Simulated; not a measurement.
# Local environments in graphene armchair nanoribbon, H-capped (96 atoms)

The cell holds 96 atoms: 80 C and 16 H. Its edges and angles: a = 17.043 Å, b = 22.958 Å, c = 10.000 Å, α = 90.0°, β = 90.0°, γ = 90.0°. It derives from C (graphene). Graphene (a = 2.46 Å), rectangular cell with x along the armchair direction; strip nominally 12.5 Å wide, 4 periods, edges capped with H, 10 Å of vacuum; not relaxed, displaced by a Gaussian of 0.02 Å. Regions: sheet, 80 atoms (80 C); hydrogen, 16 atoms (16 H). Vacuum lies along b and c. The structure repeats along a.

Method: Kohn-Sham DFT, PBE+D3(BJ), PAW (set soft_2), plane waves (cutoff 420 eV, Γ point, fermi-dirac smearing of 0.05 eV), at the geometry as built.

The whole cell was solved; only parts of it are printed.

The surroundings of C22, which bears the longest force, nearest first, numbered as they follow in the input and with coordinates relative to it.

| atom | x | y | z | distance (Å) | bonds | intrinsic-atomic-orbital charge (e) | Fx | Fy | Fz (eV/Å) |
| --- | --- | --- | --- | --- | --- | --- | --- | --- | --- |
| C22 | 0.00 | 0.00 | 0.00 | 0.00 | 3 | -0.14 | 1.17 | -4.70 | 0.02 |
| H85 | -0.60 | -1.03 | -0.01 | 1.19 | 1 | 0.14 | 1.62 | 2.10 | 0.04 |
| C21 | -0.72 | 1.15 | -0.03 | 1.35 | 3 | 0.00 | -0.39 | 1.22 | -0.01 |
| C23 | 1.41 | -0.05 | 0.03 | 1.41 | 3 | -0.17 | -0.48 | -0.13 | -0.10 |
| H86 | 1.98 | -1.01 | 0.02 | 2.22 | 1 | 0.17 | -0.98 | 0.61 | 0.06 |
| C26 | 0.00 | 2.36 | -0.04 | 2.36 | 3 | 0.00 | -0.70 | 1.04 | 0.49 |
| C4 | -2.16 | 1.12 | -0.02 | 2.43 | 3 | -0.01 | 1.12 | 2.90 | -0.02 |
| C24 | 2.15 | 1.15 | 0.03 | 2.44 | 3 | 0.01 | -1.93 | 0.73 | -0.38 |
| H82 | -2.30 | -1.03 | 0.01 | 2.52 | 1 | 0.16 | -0.71 | 1.05 | -0.01 |
| C27 | 1.40 | 2.40 | -0.01 | 2.78 | 3 | 0.00 | 1.99 | -1.83 | 0.17 |
| C3 | -2.84 | -0.04 | 0.00 | 2.85 | 3 | -0.16 | -2.78 | -3.50 | 0.10 |
| C25 | -0.71 | 3.60 | 0.01 | 3.67 | 3 | 0.00 | 0.05 | 1.43 | -0.73 |
| C7 | -2.82 | 2.38 | -0.01 | 3.69 | 3 | 0.01 | -1.66 | 0.22 | 0.03 |
| C41 | 3.57 | 1.16 | -0.02 | 3.75 | 3 | -0.01 | -0.52 | -0.36 | 0.50 |
| H89 | 3.73 | -1.00 | -0.02 | 3.86 | 1 | 0.19 | -0.31 | -0.72 | -0.10 |
| C28 | 2.14 | 3.61 | 0.01 | 4.19 | 3 | 0.00 | -1.26 | 2.41 | -0.43 |
| C8 | -2.13 | 3.63 | -0.01 | 4.21 | 3 | 0.00 | 1.27 | -0.89 | 0.07 |
| C42 | 4.25 | -0.07 | -0.05 | 4.25 | 3 | -0.18 | 2.40 | 1.02 | 0.02 |
| C2 | -4.26 | -0.09 | 0.01 | 4.26 | 3 | -0.19 | 2.05 | 2.97 | -0.23 |
| C46 | 4.24 | 2.38 | 0.05 | 4.86 | 3 | 0.00 | 0.93 | 1.43 | -0.49 |
| C30 | 0.01 | 4.88 | -0.05 | 4.88 | 3 | 0.00 | -1.46 | -1.08 | 0.22 |
| H81 | -4.77 | -1.02 | -0.01 | 4.88 | 1 | 0.19 | -0.37 | -0.86 | 0.04 |
| C6 | -4.27 | 2.42 | -0.01 | 4.91 | 3 | 0.00 | 1.29 | -2.16 | -0.16 |
| C31 | 1.42 | 4.89 | -0.05 | 5.09 | 3 | 0.00 | 0.74 | -1.73 | 0.51 |
| C45 | 3.53 | 3.67 | 0.02 | 5.10 | 3 | 0.00 | 0.68 | -2.64 | 0.16 |
| C1 | -4.98 | 1.18 | -0.03 | 5.11 | 3 | 0.00 | 1.09 | -1.72 | 0.19 |
| C11 | -2.83 | 4.85 | -0.03 | 5.62 | 3 | 0.00 | -1.24 | 0.34 | 0.38 |
| C43 | 5.65 | -0.07 | -0.06 | 5.65 | 3 | -0.17 | -0.46 | -0.21 | 0.38 |
| C29 | -0.73 | 6.08 | -0.05 | 6.13 | 3 | 0.00 | 0.77 | 0.36 | 0.40 |
| C47 | 5.67 | 2.39 | 0.02 | 6.15 | 3 | 0.00 | 0.58 | 0.22 | -0.25 |
| C5 | -5.00 | 3.59 | -0.01 | 6.16 | 3 | 0.00 | 0.57 | 2.63 | -0.02 |
| H90 | 6.20 | -1.02 | -0.03 | 6.28 | 1 | 0.17 | -0.49 | 0.42 | -0.14 |
| C10 | -4.26 | 4.84 | 0.00 | 6.45 | 3 | 0.01 | -0.77 | 0.60 | -0.18 |
| C32 | 2.13 | 6.09 | 0.00 | 6.45 | 3 | 0.00 | 0.46 | 0.61 | -0.36 |
| C12 | -2.16 | 6.10 | 0.00 | 6.47 | 3 | 0.00 | 1.11 | -0.53 | -0.49 |
| C50 | 4.29 | 4.86 | -0.01 | 6.48 | 3 | 0.00 | -2.59 | 0.71 | -0.14 |
| C44 | 6.39 | 1.15 | -0.01 | 6.49 | 3 | 0.00 | -2.11 | 0.60 | 0.01 |
| C64 | -6.39 | 1.17 | -0.04 | 6.49 | 3 | 0.00 | -1.50 | -0.35 | 0.24 |

The column of bonds counts only the pairs C-C within 1.82 Å, C-H within 1.34 Å; other neighbours, such as metal atoms beside each other in a compound, aren't counted, and periodic images can show an atom twice.

A closer look about C62, whose charge lies farthest from its element's mean: 36 atoms, nearest first, numbered in the order of the input, with positions taken from that point.

| atom | x | y | z | distance (Å) | bonds | intrinsic-atomic-orbital charge (e) | Fx | Fy | Fz (eV/Å) |
| --- | --- | --- | --- | --- | --- | --- | --- | --- | --- |
| C62 | 0.00 | 0.00 | 0.00 | 0.00 | 3 | -0.19 | 3.33 | 3.42 | 0.38 |
| H93 | -0.52 | -0.89 | 0.03 | 1.03 | 1 | 0.19 | -0.82 | -1.76 | -0.01 |
| C63 | 1.43 | 0.01 | 0.04 | 1.43 | 3 | -0.18 | -2.72 | 0.83 | -0.45 |
| C61 | -0.72 | 1.28 | 0.03 | 1.47 | 3 | 0.00 | 1.70 | -3.24 | -0.37 |
| H94 | 1.95 | -0.93 | 0.02 | 2.16 | 1 | 0.18 | 0.10 | -0.39 | 0.07 |
| C44 | -2.11 | 1.22 | 0.02 | 2.44 | 3 | 0.00 | -2.11 | 0.60 | 0.01 |
| C66 | 0.01 | 2.46 | 0.01 | 2.46 | 3 | 0.00 | 0.12 | 1.46 | 0.35 |
| C64 | 2.16 | 1.24 | -0.01 | 2.49 | 3 | 0.00 | -1.50 | -0.35 | 0.24 |
| H90 | -2.30 | -0.95 | 0.01 | 2.49 | 1 | 0.17 | -0.49 | 0.42 | -0.14 |
| C67 | 1.42 | 2.47 | 0.00 | 2.85 | 3 | 0.00 | 0.59 | -1.14 | -0.10 |
| C43 | -2.85 | 0.00 | -0.03 | 2.85 | 3 | -0.17 | -0.46 | -0.21 | 0.38 |
| C47 | -2.84 | 2.46 | 0.06 | 3.75 | 3 | 0.00 | 0.58 | 0.22 | -0.25 |
| C1 | 3.57 | 1.25 | 0.01 | 3.78 | 3 | 0.00 | 1.09 | -1.72 | 0.19 |
| C65 | -0.68 | 3.72 | 0.05 | 3.78 | 3 | 0.00 | -1.49 | -0.73 | -0.62 |
| H81 | 3.77 | -0.95 | 0.02 | 3.89 | 1 | 0.19 | -0.37 | -0.86 | 0.04 |
| C42 | -4.25 | -0.01 | -0.02 | 4.25 | 3 | -0.18 | 2.40 | 1.02 | 0.02 |
| C68 | 2.13 | 3.69 | 0.00 | 4.26 | 3 | 0.00 | -0.45 | 0.05 | 0.19 |
| C48 | -2.10 | 3.72 | 0.01 | 4.27 | 3 | 0.00 | -0.44 | -1.60 | 0.44 |
| C2 | 4.28 | -0.03 | 0.04 | 4.28 | 3 | -0.19 | 2.05 | 2.97 | -0.23 |
| H89 | -4.77 | -0.93 | 0.02 | 4.86 | 1 | 0.19 | -0.31 | -0.72 | -0.10 |
| C46 | -4.27 | 2.45 | 0.08 | 4.92 | 3 | 0.00 | 0.93 | 1.43 | -0.49 |
| C6 | 4.27 | 2.48 | 0.03 | 4.94 | 3 | 0.00 | 1.29 | -2.16 | -0.16 |
| C70 | -0.01 | 4.95 | 0.01 | 4.95 | 3 | 0.00 | 1.00 | -1.15 | 0.06 |
| C41 | -4.93 | 1.23 | 0.01 | 5.08 | 3 | -0.01 | -0.52 | -0.36 | 0.50 |
| C5 | 3.54 | 3.66 | 0.03 | 5.09 | 3 | 0.00 | 0.57 | 2.63 | -0.02 |
| C71 | 1.40 | 4.91 | 0.01 | 5.10 | 3 | 0.00 | 2.13 | 1.91 | 0.06 |
| C51 | -2.84 | 4.92 | -0.02 | 5.68 | 3 | 0.00 | 2.17 | 0.75 | 0.13 |
| C3 | 5.70 | 0.03 | 0.03 | 5.70 | 3 | -0.16 | -2.78 | -3.50 | 0.10 |
| C69 | -0.69 | 6.16 | -0.02 | 6.20 | 3 | 0.00 | -1.07 | 0.42 | 0.21 |
| C45 | -4.97 | 3.74 | 0.06 | 6.22 | 3 | 0.00 | 0.68 | -2.64 | 0.16 |
| C7 | 5.73 | 2.45 | 0.02 | 6.23 | 3 | 0.01 | -1.66 | 0.22 | 0.03 |
| H82 | 6.25 | -0.96 | 0.04 | 6.32 | 1 | 0.16 | -0.71 | 1.05 | -0.01 |
| C24 | -6.35 | 1.22 | 0.06 | 6.47 | 3 | 0.01 | -1.93 | 0.73 | -0.38 |
| C50 | -4.21 | 4.93 | 0.02 | 6.48 | 3 | 0.00 | -2.59 | 0.71 | -0.14 |
| C52 | -2.12 | 6.14 | -0.02 | 6.49 | 3 | 0.00 | 0.35 | 0.80 | 0.16 |
| C4 | 6.39 | 1.19 | 0.02 | 6.50 | 3 | -0.01 | 1.12 | 2.90 | -0.02 |

The column of bonds counts only the pairs C-C within 1.82 Å, C-H within 1.34 Å; other neighbours, such as metal atoms beside each other in a compound, aren't counted, and periodic images can show an atom twice.

A closer look about C79, picked at random: 38 atoms, nearest first, numbered in the order of the input, with positions taken from that point.

| atom | x | y | z | distance (Å) | bonds | intrinsic-atomic-orbital charge (e) | Fx | Fy | Fz (eV/Å) |
| --- | --- | --- | --- | --- | --- | --- | --- | --- | --- |
| C79 | 0.00 | 0.00 | 0.00 | 0.00 | 3 | 0.00 | 0.64 | 1.31 | 0.29 |
| C76 | 0.71 | -1.24 | 0.01 | 1.43 | 3 | 0.00 | 0.32 | 1.71 | -0.14 |
| C78 | -1.44 | -0.02 | -0.01 | 1.44 | 3 | 0.00 | -0.03 | 1.86 | 0.30 |
| C80 | 0.72 | 1.27 | 0.05 | 1.46 | 3 | -0.19 | 1.67 | -2.83 | -0.46 |
| H96 | 0.17 | 2.20 | 0.04 | 2.20 | 1 | 0.18 | 0.08 | 0.45 | 0.06 |
| C75 | -0.01 | -2.43 | 0.02 | 2.43 | 3 | 0.00 | 0.55 | -1.30 | 0.06 |
| C73 | -2.13 | -1.23 | 0.03 | 2.46 | 3 | 0.00 | -0.08 | 0.27 | -0.06 |
| C17 | 2.14 | 1.22 | 0.02 | 2.46 | 3 | -0.16 | -2.69 | 2.79 | 0.03 |
| C13 | 2.13 | -1.26 | 0.00 | 2.48 | 3 | 0.00 | -0.19 | 3.18 | 0.03 |
| C77 | -2.14 | 1.26 | 0.02 | 2.49 | 3 | -0.19 | -1.46 | -2.30 | -0.04 |
| H95 | -1.61 | 2.17 | 0.01 | 2.70 | 1 | 0.19 | 0.61 | 1.11 | -0.02 |
| C74 | -1.41 | -2.45 | 0.01 | 2.82 | 3 | 0.00 | -0.58 | -0.10 | -0.13 |
| C18 | 2.84 | 0.05 | 0.00 | 2.84 | 3 | 0.00 | 0.43 | -2.77 | 0.17 |
| H83 | 2.66 | 2.22 | 0.00 | 3.47 | 1 | 0.16 | -0.49 | -1.14 | 0.10 |
| C72 | 0.71 | -3.66 | 0.03 | 3.73 | 3 | 0.00 | -0.73 | -1.12 | -0.18 |
| C14 | 2.83 | -2.45 | 0.00 | 3.74 | 3 | 0.00 | 2.26 | 0.07 | 0.17 |
| C60 | -3.53 | 1.28 | 0.04 | 3.75 | 3 | -0.18 | 0.59 | -1.53 | -0.26 |
| C56 | -3.56 | -1.24 | 0.05 | 3.77 | 3 | 0.00 | 1.26 | 3.33 | -0.21 |
| C9 | 2.14 | -3.64 | 0.03 | 4.23 | 3 | 0.00 | -0.32 | -2.65 | -0.09 |
| C69 | -2.12 | -3.67 | -0.03 | 4.24 | 3 | 0.00 | -1.07 | 0.42 | 0.21 |
| C59 | -4.25 | 0.03 | 0.03 | 4.25 | 3 | 0.00 | 0.95 | -0.70 | 0.15 |
| C19 | 4.29 | 0.04 | 0.03 | 4.29 | 3 | 0.00 | -1.33 | -0.86 | -0.19 |
| H92 | -4.10 | 2.19 | 0.00 | 4.65 | 1 | 0.18 | 0.25 | 0.28 | 0.10 |
| C55 | -4.22 | -2.43 | 0.02 | 4.87 | 3 | 0.00 | -2.83 | -2.56 | -0.43 |
| C71 | -0.03 | -4.92 | 0.00 | 4.92 | 3 | 0.00 | 2.13 | 1.91 | 0.06 |
| C15 | 4.30 | -2.43 | 0.00 | 4.93 | 3 | 0.00 | -2.74 | -1.17 | 0.19 |
| H84 | 4.43 | 2.20 | -0.01 | 4.95 | 1 | 0.18 | 0.47 | -0.41 | 0.10 |
| C70 | -1.44 | -4.88 | 0.00 | 5.08 | 3 | 0.00 | 1.00 | -1.15 | 0.06 |
| C16 | 4.97 | -1.22 | 0.02 | 5.12 | 3 | 0.00 | 0.67 | 1.82 | -0.23 |
| C52 | -3.55 | -3.69 | -0.04 | 5.12 | 3 | 0.00 | 0.35 | 0.80 | 0.16 |
| C20 | 4.98 | 1.24 | 0.02 | 5.13 | 3 | -0.17 | 2.29 | 0.46 | -0.21 |
| C58 | -5.66 | -0.03 | 0.01 | 5.66 | 3 | 0.00 | -1.44 | 3.25 | 0.33 |
| C10 | 2.85 | -4.92 | 0.02 | 5.68 | 3 | 0.01 | -0.77 | 0.60 | -0.18 |
| C12 | 4.95 | -3.66 | 0.02 | 6.16 | 3 | 0.00 | 1.11 | -0.53 | -0.49 |
| C68 | 0.70 | -6.14 | -0.01 | 6.18 | 3 | 0.00 | -0.45 | 0.05 | 0.19 |
| C54 | -5.68 | -2.45 | -0.03 | 6.18 | 3 | 0.00 | 0.98 | 1.03 | 0.65 |
| H91 | -5.84 | 2.18 | -0.01 | 6.23 | 1 | 0.17 | -0.46 | -0.13 | 0.07 |
| C65 | -2.11 | -6.11 | 0.04 | 6.46 | 3 | 0.00 | -1.49 | -0.73 | -0.62 |

The column of bonds counts only the pairs C-C within 1.82 Å, C-H within 1.34 Å; other neighbours, such as metal atoms beside each other in a compound, aren't counted, and periodic images can show an atom twice.

Length of the force by element:

| element | coordination | atoms | mean length of the force (eV/Å) | spread | least | most |
| --- | --- | --- | --- | --- | --- | --- |
| C | all | 80 | 1.99 | 1.02 | 0.288 | 4.84 |
| H | all | 16 | 0.955 | 0.606 | 0.39 | 2.65 |

Intrinsic-atomic-orbital charges by element:

| element | coordination | atoms | mean charge (e) | spread | least | most |
| --- | --- | --- | --- | --- | --- | --- |
| C | all | 80 | -0.035 | 0.0702 | -0.194 | 0.0056 |
| H | all | 16 | 0.175 | 0.0121 | 0.142 | 0.192 |

The main run has no spin polarisation, so any moments at edges, vacancies or dangling bonds can't form in it. Only the Γ point is sampled, in a cell whose periodic width is 17 Å.

The run (SCF and DOS, PBE+D3(BJ), HC5, 96 atoms, k-mesh 1×1×1, cutoff 420 eV) took 15 s on 8 threads of Intel Xeon 6975P-C (Granite Rapids), shared host.

[Hosts, paths, dates, database ids (printed as entryN), source tags and the programs' standing remarks are cut or masked in the printed files.]
